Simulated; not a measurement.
# I(V) of W(110) / 6.0 Å vacuum / W(110)

Aim: the current through W(110) / 6.0 Å vacuum / W(110) against voltage, with the density solved under bias.

Main program and level: unnamed code; plane-wave DFT, PBE, PAW files; density and current solved under bias between two reservoirs (Landauer), atoms on ideal sites; PAW set soft_1, in the first sound run; inputs show where later runs differ.

## 1. Starting point

The cell holds 22 atoms: 22 W. Cell: a = 2.741 Å, b = 2.741 Å, c = 64.757 Å, α = 90.0°, β = 90.0°, γ = 109.5°. It derives from W. Regions: left lead, 11 atoms (11 W); right lead, 11 atoms (11 W). Vacuum lies along c.

## 2. The bias sweep

The density is solved on a 7×7 mesh with one point along the slab's normal, since vacuum closes the cell; the transmission takes a finer 16×16 mesh, because tunnelling weighs small parts of the zone. The current is taken at 300 K, and the energy step of 0.036 eV resolves that Fermi function; the density is filled with the wider smearing of 0.1 eV, which the coarser mesh needs. The outer part of each lead acts as a reservoir.

Input file input.yaml:

```yaml
crystal:
  lattice:
    - [1.5824, -2.2378515411, 0.0]
    - [1.5824, 2.2378515411, 0.0]
    - [0.0, 0.0, 64.757030822]
  atoms:
    - { symbol: W, position: [0.0, 0.0, 0.1080963706] }
    - { symbol: W, position: [0.5, 0.5, 0.1426540319] }
    - { symbol: W, position: [0.0, 0.0, 0.1772116933] }
    - { symbol: W, position: [0.5, 0.5, 0.2117693546] }
    - { symbol: W, position: [0.0, 0.0, 0.246327016] }
    - { symbol: W, position: [0.5, 0.5, 0.2808846773] }
    - { symbol: W, position: [0.0, 0.0, 0.3154423387] }
    - { symbol: W, position: [0.5, 0.5, 0.35] }
    - { symbol: W, position: [0.0, 0.0, 0.3845576613] }
    - { symbol: W, position: [0.5, 0.5, 0.4191153227] }
    - { symbol: W, position: [0.0, 0.0, 0.453672984] }
    - { symbol: W, position: [0.0, 0.0, 0.546327016] }
    - { symbol: W, position: [0.5, 0.5, 0.5808846773] }
    - { symbol: W, position: [0.0, 0.0, 0.6154423387] }
    - { symbol: W, position: [0.5, 0.5, 0.65] }
    - { symbol: W, position: [0.0, 0.0, 0.6845576613] }
    - { symbol: W, position: [0.5, 0.5, 0.7191153227] }
    - { symbol: W, position: [0.0, 0.0, 0.753672984] }
    - { symbol: W, position: [0.5, 0.5, 0.7882306454] }
    - { symbol: W, position: [0.0, 0.0, 0.8227883067] }
    - { symbol: W, position: [0.5, 0.5, 0.8573459681] }
    - { symbol: W, position: [0.0, 0.0, 0.8919036294] }
kpoints:
  mp_grid: { grid: [7, 7, 1] }
hamiltonian:
  xc: pbe
  pseudopotentials: { kind: paw, paw: { folder: soft_1 } }
scf:
  occupations: { method: fermi_dirac, width: 0.1 }
  max_iter: 80
output:
  current_voltage:
    leads: [[4, 6], [15, 17]]
    bias: [0.3, 0.6, 1.0, 1.5, 2.0]
    kmesh: [16, 16]
    de: 0.036
    electrode_ends: [10, 11]
  write_potential: true
  write_density: true
  volumetric_format: npy
  elf: true
```

Launch:

```bash
> dft run input.yaml --threads 4 --pin off --max-ram 15360MiB --backend cpu --events-out ev --progress --plain --runs-dir out
```

Numbers of over 12 decimals in the logs are rounded to 6 here.

The log of the run:

```text
Engine: dft, aarch64-unknown-linux-gnu
Pseudopotentials: kind: paw
Pseudopotential: W, paw, valence charge 14, recommended cutoff 420 eV (normal), soft_1/W.paw
Functional definition: PBE
  parameter kappa = 0.804
  parameter beta = 0.066725
  exchange = pbe_x(kappa = kappa, mu = beta*pi^2/3)
  correlation = pbe_c(beta = beta)
Crystal: 22 atoms, lattice volume = 458.632 Å³
Basis set: ecut = 420 eV, 9091 PW (Γ)
Bands: 185, of which v1, the nominal top of the filled ones, is band 154 counted from 1 (153 counted from 0)
Symmetry: 8 space group operations
Space group: Cmmm (ITA 65), of the structure as read, at distance tolerance 7.7e-5 Å
k-points: 16 of 49
Non-local potential: W, projectors of the file, l = 0: 3, l = 1: 2, l = 2: 2, l = 3: 1
PAW form: soft (Blöchl's): semilocal exchange-correlation on the pseudo side does not see the compensation charge
PAW one-centre angular grid: W, 590 points (default); XC on 64 Gauss nodes
Initial density: superposition of atomic densities (neutral atoms: chi_scale 0, normalization atom)
Initial wavefunctions: pseudopotential atomic-orbital guess
Functional: x = pbe(κ = 0.804, μ = 0.219515), c = pbe(β = 0.066725)
SCF iter   1: F=—  HF=-228490.621339 eV  |F-HF|=—  |Δ(HF+E_count)|=         —  Δρ=5.78e-2  dr2=1.29e2  ethr=3.10e-3  ⟨swp⟩=8.2  Hψ=13348  notcnv=0
preconditioner: auto → LDOS  [metal: Δε(μ)=0.001 eV  Ē_g=5.314 eV  σ=0.100 eV  W_gap=0.00  n_scr=120 (ndim 8)  ℏωp=19.9 eV  f_vac=0.197  D(μ)=16.02/eV (n_scr^D=102)  β→1.0]
SCF iter   2: F=—  HF=-228485.866643 eV  |F-HF|=—  |Δ(HF+E_count)|=    4.75e0  Δρ=2.84e-2  dr2=2.73e1  ethr=3.10e-3  ⟨swp⟩=4.1  Hψ=7161  notcnv=0  defer=37
SCF iter   3: F=—  HF=-228484.295630 eV  |F-HF|=—  |Δ(HF+E_count)|=    1.57e0  Δρ=7.05e-3  dr2=5.70e-1  ethr=3.10e-3  ⟨swp⟩=3.5  Hψ=5994  notcnv=0  defer=32
SCF iter   4: F=—  HF=-228484.181542 eV  |F-HF|=—  |Δ(HF+E_count)|=   1.14e-1  Δρ=2.46e-3  dr2=8.67e-2  ethr=1.85e-4  ⟨swp⟩=3.2  Hψ=6166  notcnv=0  defer=13
SCF iter   5: F=—  HF=-228484.174390 eV  |F-HF|=—  |Δ(HF+E_count)|=   7.15e-3  Δρ=8.58e-4  dr2=7.83e-3  ethr=2.82e-5  ⟨swp⟩=2.4  Hψ=4528  notcnv=0  defer=13
SCF iter   6: F=—  HF=-228484.174569 eV  |F-HF|=—  |Δ(HF+E_count)|=   1.78e-4  Δρ=2.34e-4  dr2=4.36e-4  ethr=2.54e-6  ⟨swp⟩=2.3  Hψ=4456  notcnv=0  defer=13
SCF iter   7: F=—  HF=-228484.174658 eV  |F-HF|=—  |Δ(HF+E_count)|=   8.90e-5  Δρ=9.03e-5  dr2=7.57e-5  ethr=1.41e-7  ⟨swp⟩=3.1  Hψ=5524  notcnv=0  defer=13
SCF iter   8: F=—  HF=-228484.174890 eV  |F-HF|=—  |Δ(HF+E_count)|=   2.33e-4  Δρ=2.64e-5  dr2=6.94e-6  ethr=2.46e-8  ⟨swp⟩=2.6  Hψ=4407  notcnv=0  defer=13
SCF iter   9: F=—  HF=-228484.174891 eV  |F-HF|=—  |Δ(HF+E_count)|=   1.06e-6  Δρ=9.90e-6  dr2=9.73e-7  ethr=2.25e-9  ⟨swp⟩=3.1  Hψ=5261  notcnv=0  defer=13
SCF iter  10: F=-228484.174892 eV  HF=-228484.174892 eV  |F-HF|=1.52e-8  |Δ(HF+E_count)|=   2.49e-7  Δρ=2.80e-6  dr2=6.44e-8  ethr=3.25e-11  ⟨swp⟩=13.4  Hψ=11916  notcnv=0
SCF 1 converged in 10 iterations: F = -228484.174892 eV  dr2 = 6.44e-8
  greatest PAW one-centre occupation: 0.999 electrons in one spin orbital (limit 2), on the W atom at site 14 (counted from 0), in its partial waves of l = 0
bias +0 V, iteration  1: dr2 9.43e-3 eV, mean Fermi level 15.9612 eV
bias +0 V, iteration  2: dr2 5.67e-4 eV, mean Fermi level 15.9638 eV
bias +0 V, iteration  3: dr2 1.10e-4 eV, mean Fermi level 15.9635 eV
bias +0 V, iteration  4: dr2 2.05e-6 eV, mean Fermi level 15.9637 eV
bias +0 V, iteration  5: dr2 1.98e-7 eV, mean Fermi level 15.9638 eV
bias +0 V, iteration  6: dr2 2.70e-8 eV, mean Fermi level 15.9639 eV
bias +0.3 V, iteration  1: dr2 9.28e1 eV, mean Fermi level 15.9585 eV
bias +0.3 V, iteration  2: dr2 9.46e0 eV, mean Fermi level 15.9657 eV
bias +0.3 V, iteration  3: dr2 5.85e-1 eV, mean Fermi level 15.9649 eV
bias +0.3 V, iteration  4: dr2 3.45e-3 eV, mean Fermi level 15.9651 eV
bias +0.3 V, iteration  5: dr2 4.90e-5 eV, mean Fermi level 15.9652 eV
bias +0.3 V, iteration  6: dr2 5.59e-6 eV, mean Fermi level 15.9653 eV
bias +0.3 V, iteration  7: dr2 2.16e-7 eV, mean Fermi level 15.9653 eV
bias +0.3 V, iteration  8: dr2 3.69e-8 eV, mean Fermi level 15.9653 eV
bias +0.6 V, iteration  1: dr2 5.21e-3 eV, mean Fermi level 15.9667 eV
bias +0.6 V, iteration  2: dr2 3.64e-4 eV, mean Fermi level 15.9666 eV
bias +0.6 V, iteration  3: dr2 5.96e-6 eV, mean Fermi level 15.9665 eV
bias +0.6 V, iteration  4: dr2 7.23e-7 eV, mean Fermi level 15.9665 eV
bias +0.6 V, iteration  5: dr2 2.01e-7 eV, mean Fermi level 15.9665 eV
bias +0.6 V, iteration  6: dr2 3.27e-8 eV, mean Fermi level 15.9665 eV
bias +1 V, iteration  1: dr2 1.67e-2 eV, mean Fermi level 15.9673 eV
bias +1 V, iteration  2: dr2 3.81e-4 eV, mean Fermi level 15.9677 eV
bias +1 V, iteration  3: dr2 7.10e-5 eV, mean Fermi level 15.9676 eV
bias +1 V, iteration  4: dr2 8.62e-6 eV, mean Fermi level 15.9675 eV
bias +1 V, iteration  5: dr2 1.07e-6 eV, mean Fermi level 15.9675 eV
bias +1 V, iteration  6: dr2 1.68e-7 eV, mean Fermi level 15.9675 eV
bias +1 V, iteration  7: dr2 4.09e-8 eV, mean Fermi level 15.9675 eV
bias +1.5 V, iteration  1: dr2 2.15e-2 eV, mean Fermi level 15.9701 eV
bias +1.5 V, iteration  2: dr2 3.46e-3 eV, mean Fermi level 15.9710 eV
bias +1.5 V, iteration  3: dr2 3.66e-4 eV, mean Fermi level 15.9709 eV
bias +1.5 V, iteration  4: dr2 1.64e-4 eV, mean Fermi level 15.9709 eV
bias +1.5 V, iteration  5: dr2 1.55e-5 eV, mean Fermi level 15.9709 eV
bias +1.5 V, iteration  6: dr2 4.32e-7 eV, mean Fermi level 15.9709 eV
bias +1.5 V, iteration  7: dr2 7.18e-8 eV, mean Fermi level 15.9709 eV
bias +2 V, iteration  1: dr2 2.82e-2 eV, mean Fermi level 15.9719 eV
bias +2 V, iteration  2: dr2 5.92e-3 eV, mean Fermi level 15.9720 eV
bias +2 V, iteration  3: dr2 7.76e-4 eV, mean Fermi level 15.9723 eV
bias +2 V, iteration  4: dr2 3.64e-5 eV, mean Fermi level 15.9724 eV
bias +2 V, iteration  5: dr2 3.52e-6 eV, mean Fermi level 15.9724 eV
bias +2 V, iteration  6: dr2 5.19e-7 eV, mean Fermi level 15.9724 eV
bias +2 V, iteration  7: dr2 1.80e-7 eV, mean Fermi level 15.9724 eV
bias +2 V, iteration  8: dr2 2.08e-8 eV, mean Fermi level 15.9724 eV
transmission: 236 of 2336 steps passed
transmission: 468 of 2336 steps passed
[...]
transmission: 2701 of 2701 steps passed
WARN: The output density's exchange-correlation potential varies sharply where the density is thin. Do not read a vacuum level from v_tot or v_xc, or from such a field of the output density. On a cell that repeats whose density bears no net charge and no dipole along the vacuum's axis use v_es (v_loc + v_h of the components); under efield.dipole_correction with no amplitude use v_es + v_field, which holds any externa [...]
SCF converged after 10 iterations
Free energy (F): -228484.174892 eV
Harris-Foulkes:  -228484.174892 eV  (|F-HF|=1.52e-8)
Internal energy: -228483.699188 eV  (E = F + TS)
E sigma→0 (E₀):  -228483.937040 eV
Entropy (-TS):   -0.475704 eV (-21.623 meV/atom)
Fermi energy:    15.960328 eV
--- Per-component energies (eV) ---
  E_band       = -3831.803797
  E_kinetic    = 9265.454828
  E_local      = -352528.219152  (includes V_loc(G=0)·N_el)
  E_nonlocal   = -557.694233
  E_hartree    = 174320.986739
  E_xc         = -5881.428177
  E_vxc        = -5078.768432  (∫ρ·V_xc dr)
  E_paw        = -188712.352654  (= ΣΔE_a)
  E_vpaw       = -3574.459787  (= ΣTr[D̂ρ^β])
  E_aug_tail   = 0.003245  (compensation charges beyond the density's cutoff)
  E_ewald      = 135609.550217
  E_smearing   = -0.475704  (= −TS)
  E_closure    = 0.000000  (closes the sum)
  Σ components = -228484.174892   (vs F -228484.174892, Δ=0.00e0)
--- Band table (eV; the first three rows and the last of 16) ---
  k-point 0: bands = [... 150 lower, 15.0291, 15.0291, 15.0572, 15.1534, 15.4688, 15.4689, 15.6839, 15.8272, ... 27 higher]
  k-point 1: bands = [... 150 lower, 15.1533, 15.1700, 15.2384, 15.2397, 15.4150, 15.4843, 15.5239, 15.6130, ... 27 higher]
  k-point 2: bands = [... 150 lower, 14.5893, 14.6339, 14.6339, 14.6725, 16.9844, 17.0919, 17.0923, 17.1754, ... 27 higher]
  k-point 15: bands = [... 150 lower, 16.6533, 16.6737, 16.8250, 16.8285, 16.9341, 16.9473, 17.3257, 17.3304, ... 27 higher]
--- Current–voltage curve ---
  leads      : [4, 6] from 7.00 to 29.38 and [15, 17] from 35.38 to 57.76 Å, reservoirs outside 21.24 and 43.52
  electrodes : end at 29.38 and 35.38 Å
  density    : 354 bands, filled at a thermal energy of 1.000e-1 eV; current at 300 K
  bias (V)   current (A)   every other point   every other energy   edges, levels   drop (V)   electrons moved   misfit (meV)   iterations
        +0      0.0000e0            0.0000e0             0.0000e0        0.0000e0     +0.000            0.00e0           47.2   6
      +0.3     9.9742e-7           1.1588e-6            9.9586e-7       1.1113e-8     +0.286           3.61e-3           52.8   8
      +0.6     1.5900e-6           1.8936e-6            1.5911e-6       4.1030e-9     +0.576           7.04e-3           58.8   6
        +1     1.7805e-6           2.0654e-6            1.7760e-6       6.1383e-8     +0.967           1.22e-2           67.9   7
      +1.5     2.1925e-6           2.2795e-6            2.1955e-6       6.7489e-8     +1.454           1.85e-2           80.1   7
        +2     2.9964e-6           3.0475e-6            2.9904e-6       3.5455e-8     +1.930           2.45e-2           86.7   8
  At 0 V the conductance is 6.2621e-6 S, 8.8418e13 S/m².
```

Run time: 30 min. Hardware: 4 threads of Arm Neoverse V1, shared host; peak memory 5.8 GiB.

Numbers from this step:

* free energy: -228484.1749 eV
* energy at zero smearing: -228483.9370 eV
* Fermi energy: 15.96 eV
* conductance at 0 V: 8.84e13 S/m²
* conductance at 0 V per cell: 0.08082 G₀
* current at 0.3 V: 9.97e-7 A
* voltage drop at 0.3 V: 0.2860 V
* current at 0.6 V: 1.59e-6 A
* voltage drop at 0.6 V: 0.5755 V
* current at 1 V: 1.78e-6 A
* voltage drop at 1 V: 0.9667 V
* current at 1.5 V: 2.19e-6 A
* voltage drop at 1.5 V: 1.454 V
* current at 2 V: 3.00e-6 A
* voltage drop at 2 V: 1.930 V
* cell area: 7.082 Å²

Cell area 7.082 Å². The current through one cell, I by bias:

```tsv
bias (V)	current through one cell, I (μA)
0.000	0
0.300	0.997
0.600	1.59
1.000	1.78
1.500	2.19
2.000	3.00
```

Curves for up to five of the biases; the window between the two Fermi levels is ±V/2. The transmission per spin, zone mean by energy, zero at the mean Fermi level; read off at these points:

```tsv
energy (eV)	0 V	0.3 V	0.6 V	1.5 V	2 V
-1.20	-	-	-	-	0.0157
-1.00	-	-	-	0.0331	0.0183
-0.80	-	-	-	0.0242	0.0319
-0.68	-	-	-	0.0437	0.0326
-0.60	-	-	-	0.0269	0.0235
-0.40	-	0.0385	0.0186	0.0170	0.0180
-0.20	0.0597	0.0509	0.0434	0.00990	0.0110
-0.14	0.0652	0.0505	0.0384	0.00860	0.0115
-0.04	0.0643	0.0404	0.0531	0.00696	0.00841
0.00	0.0945	0.0373	0.0437	0.00733	0.00857
0.14	0.0718	0.0530	0.0212	0.0206	0.00731
0.20	0.0638	0.0443	0.0190	0.0232	0.00908
0.40	-	0.0330	0.0309	0.0170	0.0277
0.60	-	-	-	0.0147	0.0204
0.72	-	-	-	0.0295	0.0149
0.80	-	-	-	0.0216	0.0181
1.00	-	-	-	0.0181	0.0220
1.20	-	-	-	-	0.0131
```

Open channels of the leads at 0 V, zone mean against energy, zero at the Fermi level:

```tsv
energy (eV)	channels left	channels right
-0.288	0.672	0.672
-0.252	0.672	0.672
-0.216	0.672	0.672
-0.180	0.688	0.688
-0.144	0.688	0.688
-0.108	0.703	0.703
-0.072	0.742	0.742
-0.036	0.820	0.820
0.000	0.859	0.859
0.036	0.891	0.891
0.072	0.891	0.891
0.108	0.961	0.961
0.144	0.992	0.992
0.180	1.02	1.02
0.216	1.04	1.04
0.252	1.10	1.10
0.288	1.13	1.13
```

Table of Hartree potential energy less that at 0 V, planar mean by z:

```tsv
z (Å)	0.3 V (eV)	0.6 V (eV)	1 V (eV)	1.5 V (eV)	2 V (eV)
2.5	0.0760	0.152	0.251	0.378	0.504
5.0	0.143	0.287	0.477	0.716	0.955
7.5	0.151	0.302	0.503	0.756	1.01
10.0	0.151	0.303	0.504	0.758	1.01
12.5	0.151	0.301	0.502	0.756	1.01
15.0	0.149	0.299	0.499	0.751	1.00
17.5	0.147	0.295	0.494	0.746	0.993
20.0	0.146	0.293	0.491	0.740	0.983
22.5	0.144	0.289	0.487	0.738	0.980
25.0	0.143	0.286	0.480	0.722	0.956
27.5	0.136	0.273	0.458	0.691	0.923
30.0	0.141	0.281	0.462	0.677	0.908
32.5	-0.0283	-0.0545	-0.0848	-0.127	-0.178
35.0	-0.144	-0.290	-0.482	-0.727	-0.965
37.5	-0.141	-0.284	-0.467	-0.707	-0.931
40.0	-0.144	-0.290	-0.484	-0.723	-0.959
42.5	-0.143	-0.288	-0.483	-0.722	-0.957
45.0	-0.141	-0.284	-0.478	-0.719	-0.957
47.5	-0.143	-0.288	-0.483	-0.726	-0.969
50.0	-0.146	-0.294	-0.492	-0.738	-0.985
52.5	-0.148	-0.296	-0.496	-0.742	-0.990
55.0	-0.149	-0.298	-0.497	-0.744	-0.992
57.5	-0.148	-0.297	-0.496	-0.742	-0.989
60.0	-0.135	-0.270	-0.450	-0.678	-0.906
62.5	-0.0658	-0.130	-0.219	-0.330	-0.440
```

ELF in the ca plane at fractional y = 0.000, with atoms of W within 0.2 Å of it. It is the smooth field of the valence electrons, not physical close to the nuclei.

Ten even steps from '0' (0.00) to '9' (0.69), each cell a mean:
```
56537858636655646967835655654876951100000000
45644897446545643798536544663699732111000000
45653454356545664454356544564355444321000000
55675545676555676544566555566545677532000000
55664444466555665444456555565445555431000000
45643686346545653587436544563478532221000000
45536989536545644989735645654898941110000000
56548727746656646825945655654843961000000000
```
Columns run along c (16.0 Å, from fractional 0.72 to 0.97 of the cell), rows up along a (2.7 Å). Atoms in or near the plane, at fractional coordinates: W at (0.75, 0.00), W at (0.82, 0.00), W at (0.89, 0.00).

Valence density in the ca plane at fractional y = 0.000, with atoms of W within 0.2 Å of it. It is the smooth field of the valence electrons, not physical close to the nuclei.

Ten even steps from '0' (0.0 e/Å³) to '9' (5.6 e/Å³), each cell a mean:
```
00003898300000002799410000001599610000000000
00001464100000001365200000000255300000000000
00000111000000000111000000000011100000000000
00000000000000000000000000000000000000000000
00000010000000000010000000000011000000000000
00001232100000000233100000000133100000000000
00002796200000001687300000001488510000000000
00014999300000002899510000001699710000000000
```
Columns run along c (16.0 Å, from fractional 0.72 to 0.97 of the cell), rows up along a (2.7 Å). Atoms in or near the plane, at fractional coordinates: W at (0.75, 0.00), W at (0.82, 0.00), W at (0.89, 0.00).

Electrostatic potential energy in the ca plane at fractional y = 0.000, with atoms of W within 0.2 Å of it. With pseudopotentials it is smooth inside the atoms' cores, unlike the true potential.

Values in eV, 5 rows by 16 columns, each cell a mean:
```
 15  -6 -28   7  15  11 -25 -13  15  15  -8 -27   8  20  21  21
 14   9  -3  14  13  15  -1   6  14  14   9  -2  16  20  21  21
 13  15  10  16  12  16  11  13  14  13  15  11  18  21  21  21
 14   4 -15  12  14  14 -12  -1  14  14   3 -14  13  20  21  21
 16 -10 -29   5  16  10 -27 -16  15  16 -11 -29   6  20  21  21
```
Columns run along c (16.0 Å, from fractional 0.72 to 0.97 of the cell; values clipped at the 3rd and 97th percentile), rows up along a (2.7 Å). Atoms in or near the plane, at fractional coordinates: W at (0.75, 0.00), W at (0.82, 0.00), W at (0.89, 0.00).

The biased cycles converged, and the potential of a lead differs from one period to the next by at most 87 meV, more than the few hundredths of an eV wanted.

By hand: at 2 V the transmission averages 0.0194 per spin between −V/2 and V/2, so I ≈ G0 T V = 7.748×10⁻⁵ S × 0.0194 × 2 V = 3.0e-6 A, against 3.0e-6 A from the program's sum.

## 3. Slope of the curve

This step: plane-wave DFT, PBE, PAW files; density and current solved under bias between two reservoirs (Landauer), differences of the sweep; PAW set soft_1.

The dI/dV by differences by bias:

```tsv
bias (V)	dI/dV by differences (G0 a cell)
0.150	0.0429
0.450	0.0255
0.800	0.00615
1.250	0.0106
1.750	0.0208
```

(Part 1 of 2 ends here.)

[Logs are printed without paths, hosts, clocks, repeated set-up lines and the standing remarks that a program may print on its own settings, such as how far it seeks lower states.]

[Hosts, paths, dates, database ids (printed as entryN), source tags and the programs' standing remarks are cut or masked in the printed files.]
